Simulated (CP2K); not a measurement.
# Near-edge X-ray absorption of vinyl fluoride by TDDFT, part 2 of 3

Where do the core excitations of vinyl fluoride lie (C K and F K edges), and which settings decide that?

CP2K 2026.2; core excitations of vinyl fluoride by linear-response TDDFT with core-valence separation.

So far. Step 2 (Geometry): The optimisation converged. Bond lengths (Å): C1–C2 1.327, C2–F3 1.366, C–H 1.087 to 1.090. Step 4 (GW2X correction, C K edge): Against PBEh(45%) in aug-cc-pVTZ, the leading lines move by +4.89 eV (C1, to 285.75) and +5.10 eV (C2, to 287.82).

### 5. F K edge, PBEh(45%), aug-cc-pVTZ

Level of this step: core excitations by linear-response TDDFT with core-valence separation, all-electron GAPW, PBEh(45%) (CP2K).

One atom of each bonding pattern is excited: F3 (bonded to C).

Input file run.inp:

```
&GLOBAL
  PROJECT mol
  RUN_TYPE ENERGY
  PRINT_LEVEL LOW
  PREFERRED_DIAG_LIBRARY SCALAPACK
&END GLOBAL
&FORCE_EVAL
  &DFT
    BASIS_SET_FILE_NAME EMSL_BASIS_SETS
    POTENTIAL_FILE_NAME POTENTIAL
    AUTO_BASIS RI_XAS MEDIUM
    CHARGE 0
    &MGRID
      CUTOFF 300
      REL_CUTOFF 50
      NGRIDS 5
    &END MGRID
    &QS
      METHOD GAPW
    &END QS
    &POISSON
      PERIODIC NONE
      PSOLVER WAVELET
    &END POISSON
    &SCF
      SCF_GUESS RESTART
      EPS_SCF 1.0E-07
      MAX_SCF 60
    &END SCF
    &XC
      &XC_FUNCTIONAL
        &HYB_GGA_XC_PBEH
          _BETA 0.45
        &END HYB_GGA_XC_PBEH
      &END XC_FUNCTIONAL
      &HF
        FRACTION 0.45
        &MEMORY
          MAX_MEMORY 3000
        &END MEMORY
      &END HF
    &END XC
    &XAS_TDP
      &DONOR_STATES
        DEFINE_EXCITED BY_INDEX
        ATOM_LIST 3
        STATE_TYPES 1s
        N_SEARCH 3
        LOCALIZE
      &END DONOR_STATES
      TAMM_DANCOFF T
      N_EXCITED 30
      GRID F 150 200
      &KERNEL
        RI_REGION 3
        &XC_FUNCTIONAL
          &HYB_GGA_XC_PBEH
            _BETA 0.45
          &END HYB_GGA_XC_PBEH
        &END XC_FUNCTIONAL
        &EXACT_EXCHANGE
          FRACTION 0.45
        &END EXACT_EXCHANGE
      &END KERNEL
    &END XAS_TDP
    &LOCALIZE
    &END LOCALIZE
  &END DFT
  &SUBSYS
    &CELL
      ABC 11 11 11
      PERIODIC NONE
    &END CELL
    &TOPOLOGY
      &CENTER_COORDINATES
      &END CENTER_COORDINATES
    &END TOPOLOGY
    &COORD
      C    -0.706032   -0.073786    0.003731
      C     0.603087    0.143669   -0.014519
      F     1.503816   -0.870450    0.143845
      H    -1.120323   -1.069689    0.147349
      H    -1.382370    0.767288   -0.127943
      H     1.101822    1.102968   -0.152462
    &END COORD
    &KIND C
      BASIS_SET aug-cc-pVTZ
      POTENTIAL ALL
    &END KIND
    &KIND F
      BASIS_SET aug-cc-pVTZ
      POTENTIAL ALL
    &END KIND
    &KIND H
      BASIS_SET aug-cc-pVTZ
      POTENTIAL ALL
    &END KIND
  &END SUBSYS
&END FORCE_EVAL
```

Launch:

```console
$ OMP_NUM_THREADS=2 cp2k.psmp -i run.inp -o run.out
```

Numbers of over 12 decimals in the logs are rounded to 6 here.

Log:

```text
 [... SCF ...]
 Total energy:                                              -177.708247
 [...]
  # Start of calculations for donor state of type 1s for atom   3 of kind F
    The following localized MO(s) have been associated with the donor state(s)
    based on the overlap with the components of a minimal STO basis:
                                             Spin   MO index     overlap(sum)
                                                1          1          0.99907
    The next best overlap for spin 1 is 0.00000 for MO with index    1
    Mulliken population analysis retricted to the associated MO(s) yields:
                                                  Spin  MO index     charge
                                                     1         1      0.999
    Calculations done:
    First singlet XAS excitation energy (eV):                682.669462
  !===========================================================================!
  !     End of TDDFPT driven X-rays absorption spectroscopy calculations      !
  !===========================================================================!
 ENERGY| Total FORCE_EVAL ( QS ) energy [hartree]           -177.708247
```

Wall time 20 s (2 threads of Arm Neoverse V2, shared host); peak memory 2.2 GiB.

207 basis functions. The leading line of an atom is its first one with 35 % of the strongest within 2.5 eV of its lowest line over the strength cut. The first lines with a strength over 0.0015, states within 0.01 eV together:

| atom | energy (eV) | states | strength, one atom |
| --- | --- | --- | --- |
| F3 (bonded to C) | 682.67 | 1 | 0.0088 |
|  | 683.19 | 1 | 0.0260 |
|  | 684.14 | 1 | 0.0081 |
|  | 684.92 | 1 | 0.0035 |
|  | 686.02 | 1 | 0.0019 |
|  | 686.08 | 1 | 0.0054 |
|  | 687.06 | 1 | 0.0024 |

On this uncorrected scale the thresholds (GW2X ionisation energy less its shift, from the run below) lie at F3 685.6 eV; lines above them are discretised continuum.

Broadened with Gaussians of full width 0.5 eV, alike atoms added (oscillator strength per eV; rows of zeros left out):

| E (eV) | sum |
| --- | --- |
| 682.25 | 0.002 |
| 682.50 | 0.012 |
| 682.75 | 0.021 |
| 683.00 | 0.038 |
| 683.25 | 0.047 |
| 683.50 | 0.017 |
| 683.75 | 0.004 |
| 684.00 | 0.012 |
| 684.25 | 0.014 |
| 684.50 | 0.006 |
| 684.75 | 0.006 |
| 685.00 | 0.007 |
| 685.25 | 0.003 |
| 685.50 | 0.002 |
| 685.75 | 0.005 |
| 686.00 | 0.013 |
| 686.25 | 0.009 |
| 686.50 | 0.002 |
| 686.75 | 0.003 |
| 687.00 | 0.006 |
| 687.25 | 0.007 |
| 687.50 | 0.012 |
| 687.75 | 0.012 |
| 688.00 | 0.006 |
| 688.25 | 0.004 |
| 688.50 | 0.003 |
| 688.75 | 0.001 |
| 689.25 | 0.001 |
| 689.50 | 0.004 |
| 689.75 | 0.010 |
| 690.00 | 0.008 |
| 690.25 | 0.005 |
| 690.50 | 0.005 |
| 690.75 | 0.003 |
| 691.00 | 0.001 |
| 691.25 | 0.001 |
| 691.50 | 0.005 |
| 691.75 | 0.006 |
| 692.00 | 0.004 |
| 692.25 | 0.004 |
| 692.50 | 0.003 |
| 692.75 | 0.003 |
| 693.00 | 0.003 |
| 693.25 | 0.003 |

### 6. GW2X correction, F K edge

Changed: GW2X switched on. The orbitals of the earlier run with this functional and basis are copied in, so most of the SCF is skipped.

Changes to run.inp since step 5:

```diff
@@ -64,2 +64,4 @@
       &END KERNEL
+      &GW2X
+      &END GW2X
     &END XAS_TDP
```

Log:

```text
 [... SCF ...]
 Total energy:                                              -177.708247
 [...]
  # Start of calculations for donor state of type 1s for atom   3 of kind F
    The following localized MO(s) have been associated with the donor state(s)
    based on the overlap with the components of a minimal STO basis:
                                             Spin   MO index     overlap(sum)
                                                1          1          0.99907
[...]
4                        0.000051
      Final GW2X shift for this donor MO (eV):   4.225998
    Calculations done:
    First singlet XAS excitation energy (eV):                686.895460
    Ionization potentials for XPS (GW2X):                    689.851609
  !===========================================================================!
  !     End of TDDFPT driven X-rays absorption spectroscopy calculations      !
  !===========================================================================!
 ENERGY| Total FORCE_EVAL ( QS ) energy [hartree]           -176.945589
```

The job ended after 21 s (2 threads; peak memory 2.5 GiB; 36 s of CPU time).

The closing ENERGY line (-176.946 Ha) differs from the SCF total energy (-177.708 Ha); it is printed after the GW2X step and isn't used here.

Against PBEh(45%) in aug-cc-pVTZ, the leading line moves by +4.22 eV, to 687.41 eV.

```csv
atom,GW2X shift (eV),core ionisation energy (eV),leading line (eV),term value (eV)
F3,4.23,689.85,687.41,2.44
```

### 7. Another functional, C K edge

Changed: functional from PBEh(45%) to BHandHLYP.

Input file run.inp:

```
&GLOBAL
  PROJECT mol
  RUN_TYPE ENERGY
  PRINT_LEVEL LOW
  PREFERRED_DIAG_LIBRARY SCALAPACK
&END GLOBAL
&FORCE_EVAL
  &DFT
    BASIS_SET_FILE_NAME EMSL_BASIS_SETS
    POTENTIAL_FILE_NAME POTENTIAL
    AUTO_BASIS RI_XAS MEDIUM
    CHARGE 0
    &MGRID
      CUTOFF 300
      REL_CUTOFF 50
      NGRIDS 5
    &END MGRID
    &QS
      METHOD GAPW
    &END QS
    &POISSON
      PERIODIC NONE
      PSOLVER WAVELET
    &END POISSON
    &SCF
      SCF_GUESS ATOMIC
      EPS_SCF 1.0E-07
      MAX_SCF 60
    &END SCF
    &XC
      &XC_FUNCTIONAL
        &HYB_GGA_XC_BHANDHLYP
        &END HYB_GGA_XC_BHANDHLYP
      &END XC_FUNCTIONAL
      &HF
        FRACTION 0.5
        &MEMORY
          MAX_MEMORY 3000
        &END MEMORY
      &END HF
    &END XC
    &XAS_TDP
      &DONOR_STATES
        DEFINE_EXCITED BY_INDEX
        ATOM_LIST 1 2
        STATE_TYPES 1s 1s
        N_SEARCH 3
        LOCALIZE
      &END DONOR_STATES
      TAMM_DANCOFF T
      N_EXCITED 30
      GRID C 150 200
      &KERNEL
        RI_REGION 3
        &XC_FUNCTIONAL
          &HYB_GGA_XC_BHANDHLYP
          &END HYB_GGA_XC_BHANDHLYP
        &END XC_FUNCTIONAL
        &EXACT_EXCHANGE
          FRACTION 0.5
        &END EXACT_EXCHANGE
      &END KERNEL
    &END XAS_TDP
    &LOCALIZE
    &END LOCALIZE
  &END DFT
  &SUBSYS
    &CELL
      ABC 11 11 11
      PERIODIC NONE
    &END CELL
    &TOPOLOGY
      &CENTER_COORDINATES
      &END CENTER_COORDINATES
    &END TOPOLOGY
    &COORD
      C    -0.706032   -0.073786    0.003731
      C     0.603087    0.143669   -0.014519
      F     1.503816   -0.870450    0.143845
      H    -1.120323   -1.069689    0.147349
      H    -1.382370    0.767288   -0.127943
      H     1.101822    1.102968   -0.152462
    &END COORD
    &KIND C
      BASIS_SET aug-cc-pVTZ
      POTENTIAL ALL
    &END KIND
    &KIND F
      BASIS_SET aug-cc-pVTZ
      POTENTIAL ALL
    &END KIND
    &KIND H
      BASIS_SET aug-cc-pVTZ
      POTENTIAL ALL
    &END KIND
  &END SUBSYS
&END FORCE_EVAL
```

Log:

```text
 [... SCF ...]
 Total energy:                                              -177.806882
 [...]
  # Start of calculations for donor state of type 1s for atom   1 of kind C
    The following localized MO(s) have been associated with the donor state(s)
    based on the overlap with the components of a minimal STO basis:
                                             Spin   MO index     overlap(sum)
                                                1          3          1.00890
[...]
Mulliken population analysis retricted to the associated MO(s) yields:
                                                  Spin  MO index     charge
                                                     1         2      1.011
    Calculations done:
    First singlet XAS excitation energy (eV):                284.650420
  !===========================================================================!
  !     End of TDDFPT driven X-rays absorption spectroscopy calculations      !
  !===========================================================================!
 ENERGY| Total FORCE_EVAL ( QS ) energy [hartree]           -177.806882
```

Wall time 52 s (2 threads); peak memory 2.3 GiB; 96 s of CPU time.

Against PBEh(45%) in aug-cc-pVTZ, the leading lines move by +1.97 eV (C1, to 282.83) and +1.93 eV (C2, to 284.65); the strength of C1's goes from 0.0495 to 0.0535.

### 8. Another basis, C K edge

Changed: basis from aug-cc-pVTZ to 6-31G*.

Input file run.inp:

```
&GLOBAL
  PROJECT mol
  RUN_TYPE ENERGY
  PRINT_LEVEL LOW
  PREFERRED_DIAG_LIBRARY SCALAPACK
&END GLOBAL
&FORCE_EVAL
  &DFT
    BASIS_SET_FILE_NAME EMSL_BASIS_SETS
    POTENTIAL_FILE_NAME POTENTIAL
    AUTO_BASIS RI_XAS MEDIUM
    CHARGE 0
    &MGRID
      CUTOFF 300
      REL_CUTOFF 50
      NGRIDS 5
    &END MGRID
    &QS
      METHOD GAPW
    &END QS
    &POISSON
      PERIODIC NONE
      PSOLVER WAVELET
    &END POISSON
    &SCF
      SCF_GUESS ATOMIC
      EPS_SCF 1.0E-07
      MAX_SCF 60
    &END SCF
    &XC
      &XC_FUNCTIONAL
        &HYB_GGA_XC_PBEH
          _BETA 0.45
        &END HYB_GGA_XC_PBEH
      &END XC_FUNCTIONAL
      &HF
        FRACTION 0.45
        &MEMORY
          MAX_MEMORY 3000
        &END MEMORY
      &END HF
    &END XC
    &XAS_TDP
      &DONOR_STATES
        DEFINE_EXCITED BY_INDEX
        ATOM_LIST 1 2
        STATE_TYPES 1s 1s
        N_SEARCH 3
        LOCALIZE
      &END DONOR_STATES
      TAMM_DANCOFF T
      N_EXCITED 30
      GRID C 150 200
      &KERNEL
        RI_REGION 3
        &XC_FUNCTIONAL
          &HYB_GGA_XC_PBEH
            _BETA 0.45
          &END HYB_GGA_XC_PBEH
        &END XC_FUNCTIONAL
        &EXACT_EXCHANGE
          FRACTION 0.45
        &END EXACT_EXCHANGE
      &END KERNEL
    &END XAS_TDP
    &LOCALIZE
    &END LOCALIZE
  &END DFT
  &SUBSYS
    &CELL
      ABC 11 11 11
      PERIODIC NONE
    &END CELL
    &TOPOLOGY
      &CENTER_COORDINATES
      &END CENTER_COORDINATES
    &END TOPOLOGY
    &COORD
      C    -0.706032   -0.073786    0.003731
      C     0.603087    0.143669   -0.014519
      F     1.503816   -0.870450    0.143845
      H    -1.120323   -1.069689    0.147349
      H    -1.382370    0.767288   -0.127943
      H     1.101822    1.102968   -0.152462
    &END COORD
    &KIND C
      BASIS_SET 6-31G*
      POTENTIAL ALL
    &END KIND
    &KIND F
      BASIS_SET 6-31G*
      POTENTIAL ALL
    &END KIND
    &KIND H
      BASIS_SET 6-31G*
      POTENTIAL ALL
    &END KIND
  &END SUBSYS
&END FORCE_EVAL
```

Log:

```text
 [... SCF ...]
 Total energy:                                              -177.631668
 [...]
  # Start of calculations for donor state of type 1s for atom   1 of kind C
    The following localized MO(s) have been associated with the donor state(s)
    based on the overlap with the components of a minimal STO basis:
                                             Spin   MO index     overlap(sum)
                                                1          3          0.99807
[...]
Mulliken population analysis retricted to the associated MO(s) yields:
                                                  Spin  MO index     charge
                                                     1         2      1.000
    Calculations done:
    First singlet XAS excitation energy (eV):                283.181710
  !===========================================================================!
  !     End of TDDFPT driven X-rays absorption spectroscopy calculations      !
  !===========================================================================!
 ENERGY| Total FORCE_EVAL ( QS ) energy [hartree]           -177.631668
```

Wall time 16 s (2 threads); peak memory 0.98 GiB; 26 s of CPU time.

Against PBEh(45%) in aug-cc-pVTZ, the leading lines move by +0.41 eV (C1, to 281.27) and +0.46 eV (C2, to 283.18). The next line of C1 over the strength cut lies 3.91 eV higher, against 2.94.

```
                     atom  energy (eV)  states  strength, one atom
 C1 (bonded to C and 2 H)       281.27       1              0.0479
                                285.18       1              0.0274
                                285.77       1              0.0183
                                287.76       1              0.0021
C2 (bonded to C, F and H)       283.18       1              0.0608
                                286.36       1              0.0580
                                287.94       1              0.0234
                                292.12       1              0.0091
```

(Part 2 of 3 ends here.)

[Banner, clock and machine lines of the logs are left out without a mark of their own.]

[Logs are printed without paths, hosts, clocks, repeated set-up lines and the standing remarks that a program may print on its own settings, such as how far it seeks lower states.]

[Hosts, paths, dates, database ids (printed as entryN), source tags and the programs' standing remarks are cut or masked in the printed files.]
